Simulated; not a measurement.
# Au2S (model cell, started as antifluorite): following an unstable mode

Which phase does Au2S (model cell, started as antifluorite) fall into along its unstable mode, and how much energy does it gain?

Main program and level: unnamed code; DFT PBE, scalar-relativistic, plane waves, PAW.

Most raw output is cut from this account.

The structure was built from a prototype and need not be the compound's stable phase.

### Step 1. Starting point

Symmetry: Fm-3m, No. 225, cubic system. Conventional cell: a = 6.217 Å, b = 6.217 Å, c = 6.217 Å, α = 90.00°, β = 90.00°, γ = 90.00°. Nearest to S lie 8 Au at 2.69 Å. Nearest to Au lie 4 S at 2.69 Å. Farther neighbours and most contacts between anions are not listed.

### Step 2. Response at finite wavevector

The cell comes from relaxations at this level that are not shown. Stability and thermal properties need the whole zone. Linear response on a 4×4×4 q mesh gives force constants as far as a supercell of that size would.

Input file input.yaml:

```yaml
crystal:
  lattice:
    - [0.0, 3.1084805263, 3.1084805263]
    - [3.1084805263, 0.0, 3.1084805263]
    - [3.1084805263, 3.1084805263, 0.0]
  atoms:
    - { symbol: S, position: [0.0, 0.0, 0.0] }
    - { symbol: Au, position: [0.25, 0.25, 0.25] }
    - { symbol: Au, position: [0.75, 0.75, 0.75] }
kpoints:
  mp_grid: { grid: [12, 12, 12] }
hamiltonian:
  xc: pbe
scf:
  occupations: { method: methfessel_paxton, width: 0.15 }
output:
  eigenvalues: true
phonons:
  method: dfpt
  qmesh: [4, 4, 4]
  temperatures: { t_max: 1000, t_step: 50 }
  qpath:
    path:
      - [[0.0, 0.0, 0.0], [0.5, 0.0, 0.5], [0.625, 0.25, 0.625]]
      - [[0.375, 0.375, 0.75], [0.0, 0.0, 0.0], [0.5, 0.5, 0.5], [0.5, 0.25, 0.75], [0.5, 0.0, 0.5]]
    npoints: 10
```

Run with:

```console
$ dft run input.yaml --threads 4 --pin off --max-ram 7168MiB --backend cpu --events-out ev --progress --plain --runs-dir out
```

The job ended after 15 min (4 threads of Arm Neoverse V1, shared host; peak memory 4.5 GiB).

This step gave:

| Item | Value |
| --- | --- |
| volume per atom | 20.02 Å³ |
| gap on the k-mesh | 0 eV |
| sum-rule residual before enforcement | 3.70e-5 eV/Å² |
| lowest frequency on the path | -223.5 cm⁻¹ |
| point group | m-3m |
| highest frequency on the path or at a solved wavevector | 194.9 cm⁻¹ |
| highest optical mode at the zone centre (no LO-TO term) | 24.29 cm⁻¹ |
| lowest optical zone-centre mode | -223.6 cm⁻¹ |
| lowest mode on the q mesh (acoustic modes at Γ apart) | -223.6 cm⁻¹ |

Frequencies (cm⁻¹) solved at each irreducible wavevector; negative means imaginary. Frequencies by wavevector, by row:

```csv
q in reciprocal lattice units,star,mode 1,mode 2,mode 3,mode 4,mode 5,mode 6,mode 7,mode 8,mode 9
0 0 0,1,-223.6,-223.6,-223.6,0,0,0,24.3,24.3,24.3
0 0 0.25,8,-153.7,-153.7,-48.4,-21.1,-21.1,33.9,35.1,35.1,112.8
0 0 -0.5,4,-113.1,-113.1,-51,-26.6,-26.6,28.4,28.4,57.9,186.4
0 0.25 0.25,6,-97,-97,-24,-24,-11.2,23.4,59.9,59.9,106.2
0 0.25 -0.5,24,-46.2,-45.2,-25.7,-7,9.3,58.3,85.1,128.9,175.4
0 0.25 -0.25,12,-44.2,-39.7,-25.2,-18.5,-11.2,28.3,53.6,123.4,156.6
0 -0.5 -0.5,3,-52.5,-52.5,-38.3,15.3,15.3,66,116.7,116.7,194.9
0.25 -0.5 -0.25,6,-43.5,-37.5,-21.2,-21.2,25.3,62,151.8,163.1,163.1
```

Interpolated from a 4×4×4 q mesh. Phonon branches along the path, in cm⁻¹:

```csv
point,branch 1,branch 2,branch 3,branch 4,branch 5,branch 6,branch 7,branch 8,branch 9
Γ,-224,-224,-224,0,0,0,24,24,24
halfway,-97,-97,-24,-24,-11,23,60,60,106
X,-52,-52,-38,15,15,66,117,117,195
halfway,-49,-44,-40,14,18,64,116,133,191
U,-43,-43,-36,7,22,62,111,160,179
jump to K,-43,-43,-36,7,22,62,111,160,179
halfway,-118,-76,-27,-23,-20,29,41,68,123
Γ,-224,-224,-224,0,0,0,24,24,24
halfway,-154,-154,-48,-21,-21,34,35,35,113
L,-113,-113,-51,-27,-27,28,28,58,186
halfway,-48,-42,-22,-14,19,58,76,111,181
W,-44,-38,-21,-21,25,62,152,163,163
halfway,-44,-41,-39,3,22,64,131,135,187
X,-52,-52,-38,15,15,66,117,117,195
```

Symmetry leaves 8 wavevectors to solve. The lowest mode among them, the acoustic zeros apart, lies at Γ and is imaginary, 223.6i cm⁻¹, so the energy falls along it.

### Step 3. The mode frozen in, largest atomic shift 0 Å

The mode followed lies at Γ with frequency 223.5i cm⁻¹ and is 3-fold degenerate, the softest among the wavevectors solved. At small amplitude the distorted cell has space group no. 160 by a symmetry search on the positions. The undistorted cell that holds it gives the zero of energy on the same k mesh.

input.yaml, the sections that differ from step 2:

```yaml
output:
  forces: true
  stress: true
  eigenvalues: true
# crystal, kpoints, hamiltonian, scf: as in step 2
# phonons: removed
```

Elapsed: 1.3 s, on 4 threads; peak memory 0.39 GiB.

Numbers from this step:

| Item | Value |
| --- | --- |
| pressure | 0.007328 GPa |
| energy from the undistorted cell | 0 meV/atom |

The run ends at a pressure of 0.01 GPa.

### Step 4. The mode frozen in, largest atomic shift 0.32 Å

The atoms are moved along the unstable eigenvector, the largest shift by 0.32 Å, with the cell fixed.

input.yaml, the sections that differ from step 3:

```yaml
crystal:
  lattice:
    - [0.0, 3.1084805263, 3.1084805263]
    - [3.1084805263, 0.0, 3.1084805263]
    - [3.1084805263, 3.1084805263, 0.0]
  atoms:
    - { symbol: S, position: [-0.089152281, 0.029717427, 0.029717427] }
    - { symbol: Au, position: [0.2572556021, 0.247581466, 0.247581466] }
    - { symbol: Au, position: [0.7572556021, 0.747581466, 0.747581466] }
# kpoints, hamiltonian, scf, output: as in step 3
```

Elapsed: 5.8 s, on 4 threads; peak memory 0.56 GiB.

This step gave:

| Property | Result |
| --- | --- |
| pressure | 2.208 GPa |
| energy from the undistorted cell | -48.67 meV/atom |

The energy, extrapolated to zero smearing, is -48.67 meV/atom against the undistorted cell.

The run ends at a pressure of 2.21 GPa, with forces up to 0.49 eV/Å.

### Step 5. Energy along the mode, all amplitudes (two of the runs are shown above)

An imaginary frequency means negative curvature, so the energy should fall and then rise again as anharmonic terms take over.

Numbers from this step:

* depth at the lowest point sampled: 48.67 meV/atom
* largest atomic shift at that point: 0.32 Å

The energy from the parent by largest atomic shift:

```csv
largest atomic shift (Å),energy from the parent (meV/atom)
0.000,0
0.040,-1.70
0.080,-6.44
0.140,-17.4
0.220,-34.4
0.320,-48.7
0.450,-27.9
0.600,120
```

Displacement at unit largest shift by atom:

```csv
atom,x (Å),y (Å),z (Å),size
S1,0.577,-0.577,-0.577,0.999
Au2,-0.047,0.047,0.047,0.081
Au3,-0.047,0.047,0.047,0.081
```

The lowest of the steps tried is at 0.32 Å, 48.7 meV/atom below the parent; the bottom of the well need not coincide with a step.

### Step 6. Relaxation from the frozen mode

Starting from the lowest point found, all atoms and the cell are let go, so that strain and other modes of the same symmetry can join in.

input.yaml, as its differences from that of step 4:

```diff
@@ -19 +19,6 @@
   eigenvalues: true
+relax:
+  adjacent_minimum: "off"
+  f_tol: 0.002
+  max_steps: 120
+  cell: { stress_tol: 0.03 }
```

The job ended after 1.8 min (4 threads; peak memory 0.68 GiB).

Relaxation path:

```csv
step,energy less that of the first step (eV),largest force component (eV/Å),pressure (GPa),volume (Å³)
1,0.0000,0.2812,2.21,60.07
2,-0.1402,0.2560,-1.64,63.93
3,-0.2716,0.2119,-0.94,64.92
4,-0.3291,0.1594,0.22,66.33
5,-0.3649,0.0403,-1.14,67.73
6,-0.3693,0.0421,0.02,66.73
7,-0.3702,0.0029,0.00,66.82
8,-0.3702,0.0009,0.00,66.82
9*,-0.3833,0.0055,0.37,66.82
10,-0.3895,0.0060,0.16,67.36
11,-0.3933,0.0194,-0.02,67.98
12,-0.3934,0.0010,0.01,67.97
13,-0.3934,0.0002,0.00,68.00
14*,-0.3937,0.0005,-0.01,68.00
```

Relaxation steps marked * repeat the geometry before them on a plane-wave basis chosen anew for their cell, so energy and pressure can jump there.

The run keeps the 6 symmetry operations that it works with, so distortions that break them were not tested.

```csv
cell as run,before,after,change
a (Å),4.396,5.040,+14.6 %
b (Å),4.396,4.218,-4.0 %
c (Å),4.396,4.218,-4.0 %
β (°),60.00,65.26,+8.8 %
γ (°),60.00,65.26,+8.8 %
volume (Å³/atom),20.02,22.67,+13.2 %
```

The atoms that moved most (Å, as changes of fractional coordinates times the final cell):

```csv
atom,dx,dy,dz,length
Au3,-0.364,0.364,0.364,0.631
S1,0.342,-0.342,-0.342,0.593
Au2,0.022,-0.022,-0.022,0.038
```

The relaxed structure:

```xyz
3
Lattice="-0.5589 3.5418 3.5418 2.9828 0.0000 2.9828 2.9828 2.9828 0.0000" Properties=species:S:1:pos:R:3 pbc="T T T"
S     0.5694   -0.5694   -0.5694
Au    1.3550    1.6279    1.6279
Au    3.6725    5.2760    5.2760
```

This step gave:

```yaml
pressure: -0.009034 GPa
volume_per_atom: 22.67 Å³
```

The distorted start has space group R3m; the relaxation ends in R3m.

### Step 7. The new phase in its own primitive cell

The relaxed structure is symmetrised, reduced to its primitive cell and relaxed tightly, as its phonons need.

input.yaml, the sections that differ from step 6:

```yaml
crystal:
  lattice:
    - [2.1091775059, 1.2177342008, 4.4123890971]
    - [-2.1091775059, 1.2177342008, 4.4123890971]
    - [0.0, -2.4354684015, 4.4123890971]
  atoms:
    - { symbol: S, position: [0.0745088972, 0.0745088972, 0.0745088972] }
    - { symbol: Au, position: [0.250431606, 0.250431606, 0.250431606] }
    - { symbol: Au, position: [0.6999398558, 0.6999398558, 0.6999398558] }
relax:
  adjacent_minimum: "off"
  f_tol: 0.001
  max_steps: 60
  cell: { stress_tol: 0.01 }
# kpoints, hamiltonian, scf, output: as in step 6
```

Run time: 18 s. Hardware: 4 threads; peak memory 0.64 GiB.

Little changed from the start: no atom moved by 0.005 Å and no cell edge by 0.1 %.

This step gave:

```yaml
pressure: -0.009033 GPa
```

The largest force component left is 0.84 meV/Å and the pressure is -0.009 GPa, within the tolerances set. The cell now holds 22.67 Å³/atom.

### Step 8. Modes of the new phase

A relaxed structure may still be a saddle point, so its zone-centre modes are computed. No field response is asked, since the mesh shows no gap.

input.yaml, the sections that differ from step 7:

```yaml
crystal:
  lattice:
    - [2.1091775059, 1.2177342008, 4.4123890971]
    - [-2.1091775059, 1.2177342008, 4.4123890971]
    - [0.0, -2.4354684016, 4.4123890971]
  atoms:
    - { symbol: S, position: [0.0745088972, 0.0745088972, 0.0745088972] }
    - { symbol: Au, position: [0.250431606, 0.250431606, 0.250431606] }
    - { symbol: Au, position: [0.6999398558, 0.6999398558, 0.6999398558] }
output:
  eigenvalues: true
phonons:
  method: dfpt
# kpoints, hamiltonian, scf: as in step 7
# relax: removed
```

The job ended after 2.9 min (4 threads; peak memory 2.2 GiB; 11 min of CPU time).

Numbers from this step:

| Quantity | Value |
| --- | --- |
| sum-rule residual before enforcement | 3.51e-5 eV/Å² |
| point group | 3m |
| highest optical mode at the zone centre (no LO-TO term) | 282 cm⁻¹ |
| lowest optical zone-centre mode | 39.37 cm⁻¹ |

Patterns of degenerate modes are one choice out of their space. The modes at Γ (shares of kinetic energy by element, %):

```csv
mode,frequency (cm⁻¹),symmetry,S %,Au %
1,0.0,acoustic,8,92
2,0.0,acoustic,8,92
3,0.0,acoustic,8,92
4,39.4,E,16,84
5,39.4,E,16,84
6,76.1,A1,5,95
7,141.5,E,77,23
8,141.5,E,77,23
9,282.0,A1,88,12
```

Displacements in mode 4 (39.4 cm⁻¹), the largest set to 1:
```
S1   0.04 -1.00  0.00
Au2 -0.03  0.73  0.00
Au3  0.03 -0.57  0.00
```

Displacements in mode 9 (282.0 cm⁻¹), the largest set to 1:
```
S1   0.00  0.00  1.00
Au2  0.00  0.00 -0.15
Au3  0.00  0.00 -0.01
```

Before it was imposed, the acoustic sum rule was missed by 3.5e-5 eV/Å². Small misses are needed for a sound result but don't prove that mesh and cutoff are converged. The lowest optical mode is real, 39.4 cm⁻¹.

### Step 9. Summary of results

| Property | Result |
| --- | --- |
| unstable mode of the parent | q = (0, 0, 0), 224i cm⁻¹ |
| depth at the lowest point sampled | 48.7 meV/atom |
| largest atomic shift at that point | 0.32 Å |
| space group reached (within 0.01 Å) | R3m |
| energy gained over the parent (first relaxation, on the mesh of the frozen mode) | 180 meV/atom |
| volume per atom, phase reached | 22.7 Å³ |
| lowest optical zone-centre mode, phase reached | 39.4 cm⁻¹ |
| highest optical mode at the zone centre (no LO-TO term), phase reached | 282 cm⁻¹ |

Along this mode the structure falls into R3m, 180 meV/atom below the parent. At the parent's cell the well is 48.67 meV/atom deep on the steps tried, with its lowest point at a shift of 0.32 Å. Relaxing atoms and cell changes the gain by +131.29 meV/atom against the lowest step (energies at zero smearing). Most of the total comes from this relaxation. The new phase has no imaginary mode at the zone centre of its cell; other wavevectors were not checked. Of the 3 patterns followed to their end from this parent, this one ends 64.0 meV/atom above the lowest, I4mm. Each path keeps the symmetry of its pattern, so a lower phase may lie along a pattern not tried. With no gap, or one that is small against the smearing, the frequencies hang on the k mesh and the smearing, most of all near Kohn anomalies. Spin-orbit coupling is left out, which can matter for the heavy elements here. The starting cell was built on a prototype and not taken from a measurement, so the phase need not exist.

[Logs are printed without paths, hosts, clocks, repeated set-up lines and the standing remarks that a program may print on its own settings, such as how far it seeks lower states.]

[Hosts, paths, dates, database ids (printed as entryN), source tags and the programs' standing remarks are cut or masked in the printed files.]
